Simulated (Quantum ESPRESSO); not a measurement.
# O on fcc sites of Ni(111): a series in the coverage, part 10 of 11

Wanted: a table for O on fcc sites of Ni(111) against the coverage, and what can be fitted to it.

Quantum ESPRESSO 7.5; plane-wave DFT, PBE, GBRV ultrasoft pseudopotentials.

So far. Step 9 (Relaxing the ions, 0.75 ML): The relaxation lowers the energy by 44 meV an atom. On the free atoms the largest force ends at 0.030 eV/Å. Step 10 (Self-consistent run, 0.75 ML): Inside the slab this potential holds the local part of the pseudopotentials, which can be repulsive at the nuclei; only its value in the vacuum has a meaning of its own.

### 11. Relaxing the ions, 1 ML

System of this step: Ni(111), 3 layers, 1 sites a cell, 1 O on fcc sites. The cell holds 4 atoms: 3 Ni and 1 O. Cell: a = 2.487 Å, b = 2.487 Å, c = 19.294 Å, α = 90.0°, β = 90.0°, γ = 60.0°. It derives from Ni. Vacuum lies along c.

The input, m7.relax.in:

```
&control
  prefix = 'm7.relax'
  outdir = './out'
  pseudo_dir = './pseudo'
  nstep = 70
  forc_conv_thr = 0.0015
  calculation = 'relax'
/
&system
  ibrav = 0
  nat = 4
  ntyp = 2
  ecutwfc = 40
  ecutrho = 200
  occupations = 'smearing'
  smearing = 'mv'
  degauss = 0.02
  nspin = 2
  starting_magnetization(1) = 0.12
/
&electrons
  conv_thr = 1e-07
  mixing_beta = 0.3
  electron_maxstep = 120
  mixing_mode = 'local-TF'
/
&ions
/
ATOMIC_SPECIES
  Ni  58.6934  ni_pbe_v1.4.uspp.F.UPF
  O   15.9990  o_pbe_v1.2.uspp.F.UPF
CELL_PARAMETERS angstrom
  2.48728422466649 0.00000000000000 0.00000000000000
  1.24364211233325 2.15405132499346 0.00000000000000
  0.00000000000000 0.00000000000000 19.29406685447100
ATOMIC_POSITIONS crystal
  Ni  0.000000000000 0.000000000000 0.362553423773 0 0 0
  Ni  0.333333333400 0.333333333400 0.467811640226 0 0 0
  Ni  0.666666666700 0.666666666700 0.573069856680
  O   0.000000000000 0.000000000000 0.637446576227
K_POINTS automatic
  10 10 1 0 0 0
```

Started as:

```sh
$ OMP_NUM_THREADS=1 mpirun -n 16 pw.x -nk 4 -in m7.relax.in > m7.relax.out
```

Log:

```text
[banner, memory and clock lines left out]
Program PWSCF v.7.5 starts
[...]
Message from routine setup:
[...]
number of electrons       =        60.00
     number of Kohn-Sham states=           36
     kinetic-energy cutoff     =      40.0000  Ry
     charge density cutoff     =     200.0000  Ry
[...]
number of k points=    14  Marzari-Vanderbilt smearing, width (Ry)=  0.0200
[...]
Dense  grid:    33297 G-vectors     FFT dimensions: (  24,  24, 180)
[...]
negative rho (up, down):  7.867E-04 6.121E-04
     Starting wfcs are   43 randomized atomic wfcs
[...]
negative rho (up, down):  1.088E-01 1.129E-01
[...]
estimated scf accuracy    <     808.02630154 Ry
     total magnetization       =     1.25 Bohr mag/cell
     absolute magnetization    =     1.40 Bohr mag/cell
[...]
negative rho (up, down):  1.302E-01 1.335E-01
[...]
estimated scf accuracy    <     259.54238917 Ry
     total magnetization       =     0.36 Bohr mag/cell
     absolute magnetization    =     0.70 Bohr mag/cell
[...]
negative rho (up, down):  1.066E-01 1.089E-01
[...]
estimated scf accuracy    <      21.50381355 Ry
     total magnetization       =     0.75 Bohr mag/cell
     absolute magnetization    =     1.06 Bohr mag/cell
[...]
negative rho (up, down):  8.634E-02 8.761E-02
[...]
estimated scf accuracy    <       5.84076431 Ry
     total magnetization       =     1.19 Bohr mag/cell
     absolute magnetization    =     1.61 Bohr mag/cell
[...]
negative rho (up, down):  6.456E-02 6.478E-02
[...]
estimated scf accuracy    <       2.19395648 Ry
     total magnetization       =     1.14 Bohr mag/cell
     absolute magnetization    =     1.42 Bohr mag/cell
[...]
negative rho (up, down):  5.966E-02 5.970E-02
[...]
estimated scf accuracy    <       2.32695049 Ry
     total magnetization       =     0.91 Bohr mag/cell
     absolute magnetization    =     1.13 Bohr mag/cell
[...]
negative rho (up, down):  4.276E-02 4.227E-02
[...]
estimated scf accuracy    <       0.63076281 Ry
     total magnetization       =     1.50 Bohr mag/cell
     absolute magnetization    =     1.64 Bohr mag/cell
[...]
negative rho (up, down):  3.491E-02 3.466E-02
[...]
estimated scf accuracy    <       0.35254786 Ry
     total magnetization       =     1.15 Bohr mag/cell
     absolute magnetization    =     1.33 Bohr mag/cell
[...]
negative rho (up, down):  1.573E-02 1.575E-02
[...]
estimated scf accuracy    <       0.86673050 Ry
     total magnetization       =     1.01 Bohr mag/cell
     absolute magnetization    =     1.21 Bohr mag/cell
[...]
negative rho (up, down):  2.116E-03 2.228E-03
[...]
estimated scf accuracy    <       1.37987008 Ry
     total magnetization       =     1.91 Bohr mag/cell
     absolute magnetization    =     2.07 Bohr mag/cell
[...]
negative rho (up, down):  1.359E-05 2.142E-05
[...]
estimated scf accuracy    <       0.79662271 Ry
     total magnetization       =     1.11 Bohr mag/cell
     absolute magnetization    =     1.33 Bohr mag/cell
[...]
negative rho (up, down):  4.061E-03 3.563E-03
[...]
estimated scf accuracy    <       0.05847199 Ry
     total magnetization       =     1.30 Bohr mag/cell
     absolute magnetization    =     1.59 Bohr mag/cell
[...]
negative rho (up, down):  5.526E-03 4.973E-03
[...]
estimated scf accuracy    <       0.24228130 Ry
     total magnetization       =     1.52 Bohr mag/cell
     absolute magnetization    =     1.89 Bohr mag/cell
[...]
negative rho (up, down):  8.561E-03 7.881E-03
[...]
estimated scf accuracy    <       0.06511852 Ry
     total magnetization       =     1.24 Bohr mag/cell
     absolute magnetization    =     1.63 Bohr mag/cell
[...]
negative rho (up, down):  9.349E-03 9.016E-03
[...]
estimated scf accuracy    <       0.02089381 Ry
     total magnetization       =     1.28 Bohr mag/cell
     absolute magnetization    =     1.73 Bohr mag/cell
[...]
negative rho (up, down):  1.419E-02 1.393E-02
[...]
estimated scf accuracy    <       0.27124869 Ry
     total magnetization       =     1.38 Bohr mag/cell
     absolute magnetization    =     2.09 Bohr mag/cell
[...]
negative rho (up, down):  1.185E-02 1.170E-02
[...]
estimated scf accuracy    <       0.01524749 Ry
     total magnetization       =     1.20 Bohr mag/cell
     absolute magnetization    =     1.96 Bohr mag/cell
[...]
negative rho (up, down):  9.035E-03 8.935E-03
[...]
estimated scf accuracy    <       0.00557770 Ry
     total magnetization       =     1.15 Bohr mag/cell
     absolute magnetization    =     1.98 Bohr mag/cell
[...]
negative rho (up, down):  3.078E-03 3.018E-03
[...]
estimated scf accuracy    <       0.00224952 Ry
     total magnetization       =     1.12 Bohr mag/cell
     absolute magnetization    =     2.02 Bohr mag/cell
[...]
negative rho (up, down):  3.042E-03 2.957E-03
[...]
estimated scf accuracy    <       0.00076147 Ry
     total magnetization       =     1.13 Bohr mag/cell
     absolute magnetization    =     2.02 Bohr mag/cell
[...]
negative rho (up, down):  2.264E-03 2.144E-03
[...]
estimated scf accuracy    <       0.00027991 Ry
     total magnetization       =     1.12 Bohr mag/cell
     absolute magnetization    =     2.02 Bohr mag/cell
[...]
negative rho (up, down):  9.117E-04 8.458E-04
[...]
estimated scf accuracy    <       0.00086180 Ry
     total magnetization       =     1.13 Bohr mag/cell
     absolute magnetization    =     1.99 Bohr mag/cell
[...]
negative rho (up, down):  8.749E-04 8.555E-04
[...]
estimated scf accuracy    <       0.00024294 Ry
     total magnetization       =     1.15 Bohr mag/cell
     absolute magnetization    =     1.96 Bohr mag/cell
[...]
negative rho (up, down):  6.817E-04 6.609E-04
[...]
estimated scf accuracy    <       0.00007139 Ry
     total magnetization       =     1.16 Bohr mag/cell
     absolute magnetization    =     1.97 Bohr mag/cell
[...]
negative rho (up, down):  5.676E-04 5.408E-04
[...]
estimated scf accuracy    <       0.00001918 Ry
     total magnetization       =     1.16 Bohr mag/cell
     absolute magnetization    =     1.96 Bohr mag/cell
[...]
negative rho (up, down):  3.940E-04 3.862E-04
[...]
estimated scf accuracy    <       0.00001929 Ry
     total magnetization       =     1.16 Bohr mag/cell
     absolute magnetization    =     1.95 Bohr mag/cell
[...]
negative rho (up, down):  3.654E-04 3.581E-04
[...]
negative rho (up, down):  3.686E-04 3.663E-04
[...]
estimated scf accuracy    <       0.07361360 Ry
     total magnetization       =     1.34 Bohr mag/cell
     absolute magnetization    =     2.08 Bohr mag/cell
[...]
negative rho (up, down):  3.450E-04 3.471E-04
[...]
estimated scf accuracy    <       0.02845576 Ry
     total magnetization       =     1.24 Bohr mag/cell
     absolute magnetization    =     1.80 Bohr mag/cell
[...]
negative rho (up, down):  3.241E-04 3.282E-04
[...]
estimated scf accuracy    <       0.00647639 Ry
     total magnetization       =     1.24 Bohr mag/cell
     absolute magnetization    =     1.85 Bohr mag/cell
[...]
negative rho (up, down):  2.901E-04 2.960E-04
[...]
estimated scf accuracy    <       0.00089857 Ry
     total magnetization       =     1.26 Bohr mag/cell
     absolute magnetization    =     1.89 Bohr mag/cell
[...]
negative rho (up, down):  2.493E-04 2.553E-04
[...]
estimated scf accuracy    <       0.00011062 Ry
     total magnetization       =     1.26 Bohr mag/cell
     absolute magnetization    =     1.90 Bohr mag/cell
[...]
negative rho (up, down):  2.350E-04 2.403E-04
[...]
estimated scf accuracy    <       0.00003020 Ry
     total magnetization       =     1.26 Bohr mag/cell
     absolute magnetization    =     1.92 Bohr mag/cell
[...]
negative rho (up, down):  2.342E-04 2.389E-04
[...]
estimated scf accuracy    <       0.00001740 Ry
     total magnetization       =     1.25 Bohr mag/cell
     absolute magnetization    =     1.93 Bohr mag/cell
[...]
negative rho (up, down):  2.551E-04 2.595E-04
[...]
estimated scf accuracy    <       0.00000816 Ry
     total magnetization       =     1.25 Bohr mag/cell
     absolute magnetization    =     1.94 Bohr mag/cell
[...]
negative rho (up, down):  3.041E-04 3.064E-04
[...]
estimated scf accuracy    <       0.00000420 Ry
     total magnetization       =     1.25 Bohr mag/cell
     absolute magnetization    =     1.94 Bohr mag/cell
[...]
negative rho (up, down):  3.281E-04 3.290E-04
[...]
estimated scf accuracy    <       0.00000114 Ry
     total magnetization       =     1.24 Bohr mag/cell
     absolute magnetization    =     1.94 Bohr mag/cell
[...]
negative rho (up, down):  3.946E-04 3.940E-04
[...]
estimated scf accuracy    <       0.00000082 Ry
     total magnetization       =     1.24 Bohr mag/cell
     absolute magnetization    =     1.94 Bohr mag/cell
[...]
negative rho (up, down):  4.104E-04 4.091E-04
[...]
estimated scf accuracy    <       0.00000029 Ry
     total magnetization       =     1.24 Bohr mag/cell
     absolute magnetization    =     1.94 Bohr mag/cell
[...]
negative rho (up, down):  4.311E-04 4.291E-04
[...]
estimated scf accuracy    <       0.00000016 Ry
     total magnetization       =     1.24 Bohr mag/cell
     absolute magnetization    =     1.94 Bohr mag/cell
[...]
negative rho (up, down):  4.309E-04 4.287E-04
[...]
estimated scf accuracy    <       0.00000007 Ry
     total magnetization       =     1.24 Bohr mag/cell
     absolute magnetization    =     1.94 Bohr mag/cell
[...]
negative rho (up, down):  4.298E-04 4.271E-04
[...]
estimated scf accuracy    <       0.00000002 Ry
     total magnetization       =     1.24 Bohr mag/cell
     absolute magnetization    =     1.94 Bohr mag/cell
[...]
negative rho (up, down):  4.281E-04 4.250E-04
[...]
the Fermi energy is     2.5380 ev
!    total energy              =   -1061.95241339 Ry
     estimated scf accuracy    <          4.6E-10 Ry
     smearing contrib. (-TS)   =       0.00086002 Ry
     internal energy E=F+TS    =   -1061.95327341 Ry
[...]
one-electron contribution =   -6862.29121824 Ry
     hartree contribution      =    3437.89564851 Ry
     xc contribution           =    -113.86005685 Ry
     ewald contribution        =    2476.30235316 Ry
     total magnetization       =     1.25 Bohr mag/cell
     absolute magnetization    =     1.94 Bohr mag/cell
     convergence has been achieved in  16 iterations
     negative rho (up, down):  4.283E-04 4.254E-04
[...]
Total force =     0.001859     Total SCF correction =     0.000115
[...]
negative rho (up, down):  4.319E-04 4.151E-04
[...]
negative rho (up, down):  4.189E-04 4.101E-04
[...]
estimated scf accuracy    <       0.00605520 Ry
     total magnetization       =     1.23 Bohr mag/cell
     absolute magnetization    =     1.88 Bohr mag/cell
[...]
negative rho (up, down):  4.178E-04 4.089E-04
[...]
estimated scf accuracy    <       0.00564389 Ry
     total magnetization       =     1.26 Bohr mag/cell
     absolute magnetization    =     1.98 Bohr mag/cell
[...]
negative rho (up, down):  4.116E-04 4.055E-04
[...]
estimated scf accuracy    <       0.00070867 Ry
     total magnetization       =     1.24 Bohr mag/cell
     absolute magnetization    =     1.92 Bohr mag/cell
[...]
negative rho (up, down):  4.028E-04 3.996E-04
[...]
estimated scf accuracy    <       0.00027636 Ry
     total magnetization       =     1.24 Bohr mag/cell
     absolute magnetization    =     1.92 Bohr mag/cell
[...]
negative rho (up, down):  3.920E-04 3.910E-04
[...]
estimated scf accuracy    <       0.00003797 Ry
     total magnetization       =     1.25 Bohr mag/cell
     absolute magnetization    =     1.93 Bohr mag/cell
[...]
negative rho (up, down):  3.815E-04 3.817E-04
[...]
estimated scf accuracy    <       0.00000331 Ry
     total magnetization       =     1.25 Bohr mag/cell
     absolute magnetization    =     1.93 Bohr mag/cell
[...]
negative rho (up, down):  3.813E-04 3.801E-04
[...]
estimated scf accuracy    <       0.00000106 Ry
     total magnetization       =     1.25 Bohr mag/cell
     absolute magnetization    =     1.93 Bohr mag/cell
[...]
negative rho (up, down):  3.831E-04 3.811E-04
[...]
estimated scf accuracy    <       0.00000086 Ry
     total magnetization       =     1.25 Bohr mag/cell
     absolute magnetization    =     1.94 Bohr mag/cell
[...]
negative rho (up, down):  3.890E-04 3.871E-04
[...]
estimated scf accuracy    <       0.00000020 Ry
     total magnetization       =     1.25 Bohr mag/cell
     absolute magnetization    =     1.94 Bohr mag/cell
[...]
negative rho (up, down):  4.024E-04 4.007E-04
[...]
estimated scf accuracy    <       0.00000034 Ry
     total magnetization       =     1.25 Bohr mag/cell
     absolute magnetization    =     1.94 Bohr mag/cell
[...]
negative rho (up, down):  4.112E-04 4.092E-04
[...]
estimated scf accuracy    <       0.00000004 Ry
     total magnetization       =     1.24 Bohr mag/cell
     absolute magnetization    =     1.94 Bohr mag/cell
[...]
negative rho (up, down):  4.238E-04 4.212E-04
[...]
estimated scf accuracy    <       0.00000002 Ry
     total magnetization       =     1.24 Bohr mag/cell
     absolute magnetization    =     1.94 Bohr mag/cell
[...]
negative rho (up, down):  4.264E-04 4.237E-04
[...]
estimated scf accuracy    <          6.9E-09 Ry
     total magnetization       =     1.24 Bohr mag/cell
     absolute magnetization    =     1.94 Bohr mag/cell
[...]
negative rho (up, down):  4.286E-04 4.261E-04
[...]
estimated scf accuracy    <          4.2E-09 Ry
     total magnetization       =     1.24 Bohr mag/cell
     absolute magnetization    =     1.94 Bohr mag/cell
[...]
negative rho (up, down):  4.287E-04 4.261E-04
[...]
estimated scf accuracy    <          4.5E-09 Ry
     total magnetization       =     1.24 Bohr mag/cell
     absolute magnetization    =     1.94 Bohr mag/cell
[...]
negative rho (up, down):  4.290E-04 4.263E-04
[...]
estimated scf accuracy    <          1.8E-09 Ry
     total magnetization       =     1.25 Bohr mag/cell
     absolute magnetization    =     1.94 Bohr mag/cell
[...]
negative rho (up, down):  4.284E-04 4.256E-04
[...]
```

It took 54 s on 16 MPI ranks of Arm Neoverse V2, shared host; peak memory 0.95 GiB.

The steps of the relaxation:

| step | energy less that of the first step (eV) | largest force (eV/Å) |
| --- | --- | --- |
| 1 | 0.0000 | 2.1161 |
| 2 | -0.1272 | 0.9306 |
| 3 | -0.1520 | 0.3046 |
| 4 | -0.1538 | 0.0544 |
| 5 | -0.1539 | 0.0388 |
| 6 | -0.1540 | 0.0402 |
| 7 | -0.1540 | 0.0461 |
| 8 | -0.1542 | 0.0491 |
| 9 | -0.1543 | 0.0462 |
| 10 | -0.1545 | 0.0290 |

The atoms that moved most (Å):

| atom | dx | dy | dz | length |
| --- | --- | --- | --- | --- |
| O4 | 0.000 | 0.000 | -0.087 | 0.087 |
| Ni3 | 0.000 | 0.000 | 0.055 | 0.055 |

The relaxed structure:

```cif
data_structure
_symmetry_space_group_name_H-M 'P 1'
_symmetry_Int_Tables_number 1
_cell_length_a 2.4873
_cell_length_b 2.4873
_cell_length_c 19.2941
_cell_angle_alpha 90.000
_cell_angle_beta 90.000
_cell_angle_gamma 60.000
_cell_volume 103.37
loop_
_atom_site_label
_atom_site_type_symbol
_atom_site_fract_x
_atom_site_fract_y
_atom_site_fract_z
_atom_site_occupancy
Ni1 Ni 0.00000 0.00000 0.36255 1
Ni2 Ni 0.33333 0.33333 0.46781 1
Ni3 Ni 0.66667 0.66667 0.57593 1
O4 O 0.00000 0.00000 0.63293 1
```

The relaxation lowers the energy by 39 meV an atom. On the free atoms the largest force ends at 0.029 eV/Å.

This step gave:

* free energy: -14448.5992 eV
* Fermi energy: 2.537 eV
* magnetization: 1.24 μB
* absolute magnetization: 1.93 μB
* site moments: 0.7747, 0.7393, -0.123, -0.0835 μB

(Part 10 of 11 ends here.)

[Logs are printed without paths, hosts, clocks, repeated set-up lines and the standing remarks that a program may print on its own settings, such as how far it seeks lower states.]

[Hosts, paths, dates, database ids (printed as entryN), source tags and the programs' standing remarks are cut or masked in the printed files.]

[Maps of the electrostatic potential energy from the unnamed code leave out the sawtooth potential of an applied field or a dipole correction, so their vacuum need not be flat; planar profiles and work functions include it.]
